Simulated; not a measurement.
**Simulated STM of Fe(100)-c(2x2)-Br, top site**

Aim: Tersoff-Hamann images and vacuum spectra of Fe(100)-c(2x2)-Br, top site.

Program: an electronic-structure code. Level of theory: plane-wave DFT, PBE, built-in PAW, in the first sound run; inputs show where later runs differ. Results are calculated unless marked as measured.

### 1. Set-up

The cell holds 11 atoms: 10 Fe and 1 Br. Its edges and angles: a = 4.059 Å, b = 4.059 Å, c = 25.310 Å, α = 90.0°, β = 90.0°, γ = 90.0°. Vacuum lies along c.

As a file:

```cif
data_structure
_symmetry_space_group_name_H-M 'P 1'
_symmetry_Int_Tables_number 1
_cell_length_a 4.0588
_cell_length_b 4.0588
_cell_length_c 25.3099
_cell_angle_alpha 90.000
_cell_angle_beta 90.000
_cell_angle_gamma 90.000
_cell_volume 416.95
loop_
_atom_site_label
_atom_site_type_symbol
_atom_site_fract_x
_atom_site_fract_y
_atom_site_fract_z
_atom_site_occupancy
Fe1 Fe 0.00000 0.00000 0.33584 1
Fe2 Fe 0.50000 0.50000 0.33584 1
Fe3 Fe 0.00000 0.50000 0.39253 1
Fe4 Fe 0.50000 0.00000 0.39253 1
Fe5 Fe 0.00000 0.00000 0.44923 1
Fe6 Fe 0.50000 0.50000 0.44923 1
Fe7 Fe 0.00000 0.50000 0.50593 1
Fe8 Fe 0.50000 0.00000 0.50593 1
Fe9 Fe 0.00000 0.00000 0.56263 1
Fe10 Fe 0.50000 0.50000 0.56263 1
Br11 Br 0.00000 0.00000 0.66416 1
```

### 2. Relaxation

The structure is relaxed first, because levels and dipoles at a surface follow the positions of the outer atoms.

input.yaml

```yaml
crystal:
  lattice:
    - [4.058792924, 0.0, 0.0]
    - [0.0, 4.058792924, 0.0]
    - [0.0, 0.0, 25.3099058349]
  atoms:
    - { symbol: Fe, position: [0.0, 0.0, 0.3358368876], spin: 2.5 }
    - { symbol: Fe, position: [0.5, 0.5, 0.3358368876], spin: 2.5 }
    - { symbol: Fe, position: [0.0, 0.5, 0.3925340562], spin: 2.5 }
    - { symbol: Fe, position: [0.5, 0.0, 0.3925340562], spin: 2.5 }
    - { symbol: Fe, position: [0.0, 0.0, 0.4492312249], spin: 2.5 }
    - { symbol: Fe, position: [0.5, 0.5, 0.4492312249], spin: 2.5 }
    - { symbol: Fe, position: [0.0, 0.5, 0.5059283936], spin: 2.5 }
    - { symbol: Fe, position: [0.5, 0.0, 0.5059283936], spin: 2.5 }
    - { symbol: Fe, position: [0.0, 0.0, 0.5626255622], spin: 2.5 }
    - { symbol: Fe, position: [0.5, 0.5, 0.5626255622], spin: 2.5 }
    - { symbol: Br, position: [0.0, 0.0, 0.6641631124] }
magnetization:
  spin_polarized: true
kpoints:
  mp_grid: { grid: [7, 7, 1] }
hamiltonian:
  xc: pbe
scf:
  occupations: { method: fermi_dirac, width: 0.1 }
  convergence: { dr2_threshold: 1.0e-08 }
efield:
  axis: 3
  dipole_correction: true
  ramp_position: 0.97
  ramp_width: 0.06
relax:
  f_tol: 0.015
  max_steps: 90
  constraints: [{ sites: [0, 1, 2, 3] }]
output:
  write_potential: true
  write_density: true
  volumetric_format: npy
```

Launch:

```
> dft run input.yaml --threads 4 --pin off --max-ram 12288MiB --backend cpu --events-out ev --progress --plain --runs-dir out
```

Numbers of over 12 decimals in the logs are rounded to 6 here.

Output:

```text
Engine: dft, x86_64-unknown-linux-gnu
Pseudopotentials: kind: paw
Pseudopotential: Fe, paw, valence charge 16, recommended cutoff 420 eV (normal), Fe.paw
Pseudopotential: Br, paw, valence charge 7, recommended cutoff 420 eV (normal), Br.paw
Functional definition: PBE
  parameter kappa = 0.804
  parameter beta = 0.066725
  exchange = pbe_x(kappa = kappa, mu = beta*pi^2/3)
  correlation = pbe_c(beta = beta)
Crystal: 11 atoms, lattice volume = 416.950 Å³
Basis set: ecut = 420 eV, 8141 PW (Γ), exchange–correlation on 60×60×360 points (8 copies of the dense FFT grid, shifted against one another)
Bands: 116, of which v1, the nominal top of the filled ones, is band 84 counted from 1 (83 counted from 0)
Symmetry: 8 space group operations
k-points: 10 of 49
Non-local potential: Fe, projectors of the file, l = 0: 3, l = 1: 2, l = 2: 3, l = 3: 1
Non-local potential: Br, projectors of the file, l = 0: 2, l = 1: 2, l = 2: 2
PAW form: soft (Blöchl's): semilocal exchange-correlation on the pseudo side does not see the compensation charge
PAW one-centre angular grid: Fe, 590 points (default); XC on 64 Gauss nodes
PAW one-centre angular grid: Br, 110 points (default); XC on 64 Gauss nodes
Initial density: superposition of atomic densities (neutral atoms: chi_scale 0, normalization atom)
Starting moments: Σ|m| = 25 μB on 10 of 11 sites
Initial wavefunctions: pseudopotential atomic-orbital guess
Functional: x = pbe(κ = 0.804, μ = 0.219515), c = pbe(β = 0.066725)
SCF iter   1: F=—  HF=-47582.274133 eV  |F-HF|=—  |Δ(HF+E_count)|=         —  Δρ=4.18e-2 (↑1.63e-2 ↓4.18e-2)  dr2=2.49e1  dr2_m=2.03e0  M=25.037 μB ∫|m|=25.352 μB  β_m=1.00  ethr=3.10e-3  p=0.000 e·Å  D=3.12e-7 V/Å  ΔV_dip=-0.00 eV  dr2_dipole=5.45e-2  V_vac-E_F(+/−)=7.37/7.37 eV  ⟨swp⟩=10.1  Hψ=12274  notcnv=0  defer=104
Mixer restart at iter 1: flushing history
efield: sawtooth ramp at fractional position 0.9700 (set: `efield.ramp_position`, or a place that a band, a saddle search or an elastic batch's reference lends), width 0.0600; the density the first Hamiltonian is built on has a dipole p = 0.000 e·Å; the dipole correction subtracts the counter field D = 3.12e-7 V/Å, which shifts the + side's vacuum level by -0.00 eV against the − side's; the planar-averaged density in the ramp window peaks in size at 4.9e-6 e/Å³
preconditioner: auto → LDOS  [metal: Δε(μ)=0.016 eV  Ē_g=6.567 eV  σ=0.100 eV  W_gap=0.04  n_scr=106 (ndim 8)  ℏωp=17.0 eV  f_vac=0.570  D(μ)=14.62/eV (n_scr^D=132)]
spin=Collinear: LDOS preconditioning applied to the charge; magnetization (m = ρ↑ − ρ↓) channel mixes plain (no charge-response kernel on spin).
SCF iter   2: F=—  HF=-47579.124717 eV  |F-HF|=—  |Δ(HF+E_count)|=    3.15e0  Δρ=1.34e-2 (↑1.34e-2 ↓1.15e-2)  dr2=4.13e0  dr2_m=3.25e-1  M=25.670 μB ∫|m|=26.449 μB  β_m=0.36  ethr=3.10e-3  p=-0.081 e·Å  D=-3.50e-2 V/Å  ΔV_dip=0.89 eV  dr2_dipole=2.13e-1  V_vac-E_F(+/−)=6.79/5.91 eV  ⟨swp⟩=2.9  Hψ=4040  notcnv=0  defer=210
density mixer auto → msr1: a metal under ldos (density of states about μ 2.55 of a free-electron gas's, 106 screened modes)
SCF iter   3: F=—  HF=-47581.967934 eV  |F-HF|=—  |Δ(HF+E_count)|=    2.84e0  Δρ=5.98e-3 (↑5.98e-3 ↓5.56e-3)  dr2=5.10e-1  dr2_m=6.51e-2  M=25.865 μB ∫|m|=26.824 μB  β_m=0.47  ethr=2.47e-3  p=-0.140 e·Å  D=-6.06e-2 V/Å  ΔV_dip=1.53 eV  dr2_dipole=9.70e-2  V_vac-E_F(+/−)=6.38/4.85 eV  ⟨swp⟩=3.0  Hψ=3713  notcnv=0  defer=202
SCF iter   4: F=—  HF=-47583.942907 eV  |F-HF|=—  |Δ(HF+E_count)|=    1.97e0  Δρ=4.66e-3 (↑4.66e-3 ↓3.33e-3)  dr2=1.18e-1  dr2_m=4.71e-2  M=26.208 μB ∫|m|=27.311 μB  β_m=0.70  ethr=3.06e-4  p=-0.188 e·Å  D=-8.16e-2 V/Å  ΔV_dip=2.07 eV  dr2_dipole=3.18e-2  V_vac-E_F(+/−)=6.21/4.14 eV  ⟨swp⟩=3.3  Hψ=4526  notcnv=0  defer=196
SCF iter   5: F=—  HF=-47584.427715 eV  |F-HF|=—  |Δ(HF+E_count)|=         —  Δρ=3.62e-3 (↑3.62e-3 ↓3.40e-3)  dr2=2.26e-2  dr2_m=4.42e-2  M=26.753 μB ∫|m|=27.905 μB  β_m=0.70  ethr=7.07e-5  p=-0.226 e·Å  D=-9.80e-2 V/Å  ΔV_dip=2.48 eV  dr2_dipole=1.72e-3  V_vac-E_F(+/−)=6.43/3.95 eV  ⟨swp⟩=2.9  Hψ=5015  notcnv=0  defer=191
SCF iter   6: F=—  HF=-47584.421978 eV  |F-HF|=—  |Δ(HF+E_count)|=   5.74e-3  Δρ=9.82e-4 (↑9.52e-4 ↓9.82e-4)  dr2=2.70e-3  dr2_m=2.99e-3  M=26.753 μB ∫|m|=27.947 μB  β_m=0.78  ethr=1.35e-5  p=-0.235 e·Å  D=-1.02e-1 V/Å  ΔV_dip=2.58 eV  dr2_dipole=4.22e-4  V_vac-E_F(+/−)=6.46/3.88 eV  ⟨swp⟩=3.1  Hψ=4275  notcnv=0  defer=191
SCF iter   7: F=—  HF=-47584.428771 eV  |F-HF|=—  |Δ(HF+E_count)|=   6.79e-3  Δρ=5.49e-4 (↑5.34e-4 ↓5.49e-4)  dr2=1.02e-3  dr2_m=9.03e-4  M=26.784 μB ∫|m|=27.982 μB  β_m=0.83  ethr=1.62e-6  p=-0.233 e·Å  D=-1.01e-1 V/Å  ΔV_dip=2.56 eV  dr2_dipole=6.73e-5  V_vac-E_F(+/−)=6.45/3.89 eV  ⟨swp⟩=2.6  Hψ=4276  notcnv=0  defer=195
SCF iter   8: F=—  HF=-47584.428941 eV  |F-HF|=—  |Δ(HF+E_count)|=   1.69e-4  Δρ=2.66e-4 (↑2.66e-4 ↓1.38e-4)  dr2=5.42e-4  dr2_m=4.67e-5  M=26.788 μB ∫|m|=27.990 μB  β_m=0.72  ethr=6.10e-7  p=-0.230 e·Å  D=-9.96e-2 V/Å  ΔV_dip=2.52 eV  dr2_dipole=1.23e-6  V_vac-E_F(+/−)=6.42/3.90 eV  ⟨swp⟩=2.8  Hψ=4474  notcnv=0  defer=195
SCF iter   9: F=—  HF=-47584.428884 eV  |F-HF|=—  |Δ(HF+E_count)|=   5.67e-5  Δρ=1.43e-4 (↑1.43e-4 ↓5.22e-5)  dr2=1.28e-4  dr2_m=1.44e-5  M=26.793 μB ∫|m|=27.995 μB  β_m=0.66  ethr=3.24e-7  p=-0.230 e·Å  D=-9.99e-2 V/Å  ΔV_dip=2.53 eV  dr2_dipole=2.32e-6  V_vac-E_F(+/−)=6.43/3.90 eV  ⟨swp⟩=2.7  Hψ=3710  notcnv=0  defer=195
SCF iter  10: F=—  HF=-47584.428872 eV  |F-HF|=—  |Δ(HF+E_count)|=   1.20e-5  Δρ=4.42e-5 (↑4.42e-5 ↓3.64e-5)  dr2=2.32e-5  dr2_m=2.44e-6  M=26.795 μB ∫|m|=27.996 μB  β_m=0.64  ethr=7.64e-8  p=-0.230 e·Å  D=-9.99e-2 V/Å  ΔV_dip=2.53 eV  dr2_dipole=6.36e-6  V_vac-E_F(+/−)=6.43/3.90 eV  ⟨swp⟩=3.1  Hψ=4231  notcnv=0  defer=195
SCF iter  11: F=—  HF=-47584.428875 eV  |F-HF|=—  |Δ(HF+E_count)|=   3.44e-6  Δρ=2.94e-5 (↑2.94e-5 ↓1.09e-5)  dr2=4.54e-6  dr2_m=6.15e-7  M=26.796 μB ∫|m|=27.997 μB  β_m=0.54  ethr=1.39e-8  p=-0.230 e·Å  D=-9.97e-2 V/Å  ΔV_dip=2.52 eV  dr2_dipole=1.43e-7  V_vac-E_F(+/−)=6.43/3.91 eV  ⟨swp⟩=2.7  Hψ=4064  notcnv=0  defer=195
SCF iter  12: F=—  HF=-47584.428874 eV  |F-HF|=—  |Δ(HF+E_count)|=   1.07e-6  Δρ=9.66e-6 (↑6.58e-6 ↓9.66e-6)  dr2=2.51e-7  dr2_m=2.11e-7  M=26.796 μB ∫|m|=27.997 μB  β_m=0.65  ethr=2.72e-9  p=-0.230 e·Å  D=-9.97e-2 V/Å  ΔV_dip=2.52 eV  dr2_dipole=3.43e-8  V_vac-E_F(+/−)=6.43/3.91 eV  ⟨swp⟩=2.6  Hψ=3878  notcnv=0  defer=195
[...]
density mixer auto → msr1: a metal under ldos (density of states about μ 2.20 of a free-electron gas's, 106 screened modes)
SCF iter   3: F=—  HF=-47584.745647 eV  |F-HF|=—  |Δ(HF+E_count)|=   2.23e-5  Δρ=1.46e-4 (↑1.46e-4 ↓1.15e-4)  dr2=1.94e-4  dr2_m=1.58e-5  M=26.482 μB ∫|m|=27.668 μB  β_m=0.62  ethr=2.91e-7  p=-0.150 e·Å  D=-6.50e-2 V/Å  ΔV_dip=1.65 eV  dr2_dipole=3.20e-5  V_vac-E_F(+/−)=5.54/3.90 eV  ⟨swp⟩=1.7  Hψ=2578  notcnv=0  defer=190
SCF iter   4: F=—  HF=-47584.745738 eV  |F-HF|=—  |Δ(HF+E_count)|=   9.09e-5  Δρ=3.90e-5 (↑3.90e-5 ↓2.68e-5)  dr2=1.00e-5  dr2_m=3.19e-6  M=26.482 μB ∫|m|=27.666 μB  β_m=0.81  ethr=1.16e-7  p=-0.150 e·Å  D=-6.50e-2 V/Å  ΔV_dip=1.65 eV  dr2_dipole=3.57e-7  V_vac-E_F(+/−)=5.55/3.90 eV  ⟨swp⟩=2.0  Hψ=3415  notcnv=0  defer=190
SCF iter   5: F=—  HF=-47584.745748 eV  |F-HF|=—  |Δ(HF+E_count)|=   1.01e-5  Δρ=1.89e-5 (↑1.89e-5 ↓1.13e-5)  dr2=2.36e-6  dr2_m=2.78e-7  M=26.481 μB ∫|m|=27.665 μB  β_m=0.75  ethr=6.01e-9  p=-0.150 e·Å  D=-6.50e-2 V/Å  ΔV_dip=1.65 eV  dr2_dipole=6.18e-8  V_vac-E_F(+/−)=5.55/3.90 eV  ⟨swp⟩=3.2  Hψ=4461  notcnv=0  defer=190
SCF iter   6: F=—  HF=-47584.745748 eV  |F-HF|=—  |Δ(HF+E_count)|=   5.43e-8  Δρ=1.29e-5 (↑1.29e-5 ↓6.35e-6)  dr2=1.27e-6  dr2_m=1.32e-7  M=26.481 μB ∫|m|=27.666 μB  β_m=0.62  ethr=1.41e-9  p=-0.150 e·Å  D=-6.50e-2 V/Å  ΔV_dip=1.64 eV  dr2_dipole=4.05e-9  V_vac-E_F(+/−)=5.55/3.90 eV  ⟨swp⟩=2.9  Hψ=4461  notcnv=0  defer=190
SCF iter   7: F=—  HF=-47584.745748 eV  |F-HF|=—  |Δ(HF+E_count)|=   4.82e-8  Δρ=4.27e-6 (↑4.27e-6 ↓3.13e-6)  dr2=2.15e-7  dr2_m=2.90e-8  M=26.481 μB ∫|m|=27.665 μB  β_m=0.67  ethr=7.59e-10  p=-0.150 e·Å  D=-6.50e-2 V/Å  ΔV_dip=1.64 eV  dr2_dipole=6.93e-9  V_vac-E_F(+/−)=5.55/3.90 eV  ⟨swp⟩=2.1  Hψ=3345  notcnv=0  defer=190
SCF iter   8: F=—  HF=-47584.745748 eV  |F-HF|=—  |Δ(HF+E_count)|=   4.95e-8  Δρ=2.26e-6 (↑2.26e-6 ↓1.82e-6)  dr2=4.74e-8  dr2_m=1.16e-8  M=26.481 μB ∫|m|=27.665 μB  β_m=0.84  ethr=1.29e-10  p=-0.150 e·Å  D=-6.50e-2 V/Å  ΔV_dip=1.64 eV  dr2_dipole=6.24e-11  V_vac-E_F(+/−)=5.55/3.90 eV  ⟨swp⟩=2.2  Hψ=3578  notcnv=0  defer=190
SCF iter   9: F=—  HF=-47584.745748 eV  |F-HF|=—  |Δ(HF+E_count)|=   6.32e-8  Δρ=1.35e-6 (↑1.35e-6 ↓8.37e-7)  dr2=1.26e-8  dr2_m=3.11e-9  M=26.481 μB ∫|m|=27.665 μB  β_m=0.83  ethr=2.84e-11  p=-0.150 e·Å  D=-6.50e-2 V/Å  ΔV_dip=1.64 eV  dr2_dipole=2.18e-9  V_vac-E_F(+/−)=5.55/3.90 eV  ⟨swp⟩=3.0  Hψ=4323  notcnv=0  defer=190
SCF iter  10: F=—  HF=-47584.745748 eV  |F-HF|=—  |Δ(HF+E_count)|=   5.37e-9  Δρ=1.12e-6 (↑1.12e-6 ↓3.81e-7)  dr2=6.33e-9  dr2_m=9.73e-10  M=26.481 μB ∫|m|=27.665 μB  β_m=0.68  ethr=7.55e-12  p=-0.150 e·Å  D=-6.50e-2 V/Å  ΔV_dip=1.64 eV  dr2_dipole=3.60e-11  V_vac-E_F(+/−)=5.55/3.90 eV  ⟨swp⟩=2.6  Hψ=4464  notcnv=0  defer=190
SCF iter  11: F=-47584.745748 eV  HF=-47584.745748 eV  |F-HF|=4.80e-9  |Δ(HF+E_count)|=  3.93e-10  Δρ=5.81e-7 (↑3.26e-7 ↓5.81e-7)  dr2=4.45e-9  dr2_m=1.62e-10  M=26.481 μB ∫|m|=27.665 μB  ethr=3.79e-12  p=-0.150 e·Å  D=-6.50e-2 V/Å  ΔV_dip=1.64 eV  dr2_dipole=6.07e-10  V_vac-E_F(+/−)=5.55/3.90 eV  ⟨swp⟩=6.8  Hψ=13994  notcnv=0
SCF 5 converged in 11 iterations: F = -47584.745748 eV  dr2 = 4.45e-9
relax step   5: F+E_penalty+E_count = -47584.74574817 eV  Δ(F+E_penalty+E_count) = -5.105e-4 eV  max|allowed force component| = 4.659e-3 eV/Å  Δτ_max = 0.0151 Å  (11 SCF iters, accepted)
NSCF: frozen V_eff on 10 k-points
the band table was solved once a step of the walk had ended and its energy, with any forces and stress, was formed, with the checks that follow a solve (12880 applications of the Hamiltonian). They found nothing against the state; the energy, forces and stress were not computed again (output.eigenvalues in the input reference)
WARN: The output density's exchange-correlation potential varies sharply where the density is thin. Do not read a vacuum level from v_tot or v_xc, or from such a field of the output density. On a cell that repeats whose density bears no net charge and no dipole along the vacuum's axis use v_es (v_loc + v_h of the components); under efield.dipole_correction with no amplitude use v_es + v_field, which holds any externa [...]
SCF converged after 11 iterations
Magnetization: 26.4808 μB (96.7404 up, 70.2596 down)
Absolute magnetization: 27.6650 μB (∫|ρ↑−ρ↓|, with the PAW one-centre terms)
Spin contamination: 0.4711 ħ² per cell (⟨S²⟩ above its minimum at these occupations)
Per-site moments (μB) at R_I (Å): [(2.969166, 1.025266), (2.981470, 1.025266), (2.409861, 1.023666), (2.409861, 1.023666), (2.413299, 1.019809), (2.409717, 1.019143), (2.393845, 1.018159), (2.393845, 1.018159), (2.768483, 0.943369), (3.033783, 1.022715), (0.083697, 0.943369)]
Free energy (F): -47584.745748 eV
Harris-Foulkes:  -47584.745748 eV  (|F-HF|=4.80e-9)
Internal energy: -47584.404557 eV  (E = F + TS)
E sigma→0 (E₀):  -47584.575153 eV
Entropy (-TS):   -0.341191 eV (-31.017 meV/atom)
Fermi energy:    2.367427 eV
Dipole field:    D = -0.064953 V/Å  (p = -0.149666 e·Å, saw-weighted, corrected)
Work function:   Φ+ = 5.5473 eV   Φ− = 3.9033 eV
Levels:          The Fermi level and band energies are counted from a zero that moves with the ramp; work functions are not
--- Per-component energies (eV) ---
  E_band       = -4737.862693
  E_kinetic    = 3610.872576
  E_local      = -335636.844510  (includes V_loc(G=0)·N_el)
  E_nonlocal   = 2286.689074
  E_hartree    = 164822.039672
  E_xc         = -1428.284727
  E_vxc        = -1601.027333  (∫ρ·V_xc dr)
  E_paw        = -15928.166047  (= ΣΔE_a)
  E_vpaw       = -3029.844616  (= ΣTr[D̂ρ^β])
  E_aug_tail   = 0.008119  (compensation charges beyond the density's cutoff)
  E_efield     = 0.004861  (sawtooth field / dipole correction)
  E_vefield    = -11.788074  (∫n·V_field dr)
  E_ewald      = 134689.276425
  E_smearing   = -0.341191  (= −TS)
  E_closure    = 0.000000  (closes the sum)
  Σ components = -47584.745748   (vs F -47584.745748, Δ=0.00e0)
--- Forces (eV/Å), atoms counted from 1 ---
  atom   1  Fe     0.00000000     0.00000000     0.44658396
  atom   2  Fe    -0.00000000     0.00000000     0.41910136
  atom   3  Fe    -0.00000000     0.00000000    -0.42973567
  atom   4  Fe     0.00000000     0.00000000    -0.42973567
  atom   5  Fe    -0.00000000     0.00000000    -0.00460596
  atom   6  Fe    -0.00000000     0.00000000    -0.00465897
  atom   7  Fe    -0.00000000     0.00000000     0.00314456
  atom   8  Fe    -0.00000000     0.00000000     0.00314456
  atom   9  Fe     0.00000000     0.00000000    -0.00236879
  atom  10  Fe     0.00000000     0.00000000     0.00174625
  atom  11  Br     0.00000000     0.00000000    -0.00263204
  max |Σ_I F_I| component: 1.64e-5 eV/Å
--- Band table (eV; the first three rows and the last of 20) ---
  k-point 0 ↑: bands = [... 80 lower, 0.9726, 1.0135, 1.0135, 1.3012, 1.3171, 1.4060, 1.4122, 1.4136, ... 28 higher]
  k-point 1 ↑: bands = [... 80 lower, 1.0065, 1.0666, 1.2239, 1.2473, 1.2918, 1.3008, 1.3463, 1.3967, ... 28 higher]
  k-point 2 ↑: bands = [... 80 lower, 1.0247, 1.0877, 1.1365, 1.1610, 1.2178, 1.2460, 1.2661, 1.2896, ... 28 higher]
  k-point 9 ↓: bands = [... 80 lower, 3.3703, 3.5973, 3.7302, 3.7585, 3.7706, 3.8125, 3.8162, 4.0117, ... 28 higher]
--- Relaxed structure (5 steps of the walk, 5 accepted, 0 SCFs on fresh bases) ---
  F+E_penalty+E_count = -47584.74574817 eV   max|allowed force component| = 4.659e-3 eV/Å
  atoms:
    - { symbol: Fe, position: [0.0, 0.0, 0.3358368876] }
    - { symbol: Fe, position: [0.5, 0.5, 0.3358368876] }
    - { symbol: Fe, position: [0.0, 0.5, 0.3925340562] }
    - { symbol: Fe, position: [0.5, 0.0, 0.3925340562] }
    - { symbol: Fe, position: [0, 0.0, 0.448965] }
    - { symbol: Fe, position: [0.5, 0.5, 0.449077] }
    - { symbol: Fe, position: [0, 0.5, 0.504752] }
    - { symbol: Fe, position: [0.5, 0.0, 0.504752] }
    - { symbol: Fe, position: [0, 0.0, 0.560262] }
    - { symbol: Fe, position: [0.5, 0.5, 0.561025] }
    - { symbol: Br, position: [0, 0.0, 0.650620] }
```

Elapsed: 2.8 min, on 4 threads of Intel Xeon Platinum 8259CL at 2.50GHz (Skylake/Cascade Lake), shared host; peak memory 1.7 GiB.

Step by step:

| step | energy less that of the first step (eV) | largest force component (eV/Å) |
| --- | --- | --- |
| 1 | 0.0000 | 1.8156 |
| 2 | -0.2754 | 0.7415 |
| 3 | -0.3074 | 0.4691 |
| 4 | -0.3164 | 0.0680 |
| 5 | -0.3169 | 0.0047 |

Forces are held to the 8 operations that the run works with; a distortion that breaks them can't arise in this run.

The atoms that moved most (Å):

| atom | dx | dy | dz | length |
| --- | --- | --- | --- | --- |
| Br11 | 0.000 | 0.000 | -0.343 | 0.343 |
| Fe9 | 0.000 | 0.000 | -0.060 | 0.060 |
| Fe10 | 0.000 | 0.000 | -0.041 | 0.041 |
| Fe7 | 0.000 | 0.000 | -0.030 | 0.030 |
| Fe8 | 0.000 | 0.000 | -0.030 | 0.030 |
| Fe5 | 0.000 | 0.000 | -0.007 | 0.007 |

Numbers from this step:

- energy at zero smearing: -47584.5752 eV
- total moment: 26.48 μB
- work function, upper face: 5.547 eV
- work function, lower face: 3.903 eV
- dipole along the normal: -0.1497 e·Å
- step between the vacuum levels: 1.644 eV

Site moment by atom:

| atom | site moment (μB) |
| --- | --- |
| Fe1 | 2.97 |
| Fe2 | 2.98 |
| Fe3 | 2.41 |
| Fe4 | 2.41 |
| Fe5 | 2.41 |
| Fe6 | 2.41 |
| Fe7 | 2.39 |
| Fe8 | 2.39 |
| Fe9 | 2.77 |
| Fe10 | 3.03 |
| Br11 | 0.08 |

The relaxation took 5 steps and lowered the energy by 0.32 eV; the largest force on the free atoms ends at 0.0047 eV/Å.

The work function of the upper face is 5.55 eV.

[end of part 1 of 3]

[Logs are printed without paths, hosts, clocks, repeated set-up lines and the standing remarks that a program may print on its own settings, such as how far it seeks lower states.]

[Hosts, paths, dates, database ids (printed as entryN), source tags and the programs' standing remarks are cut or masked in the printed files.]
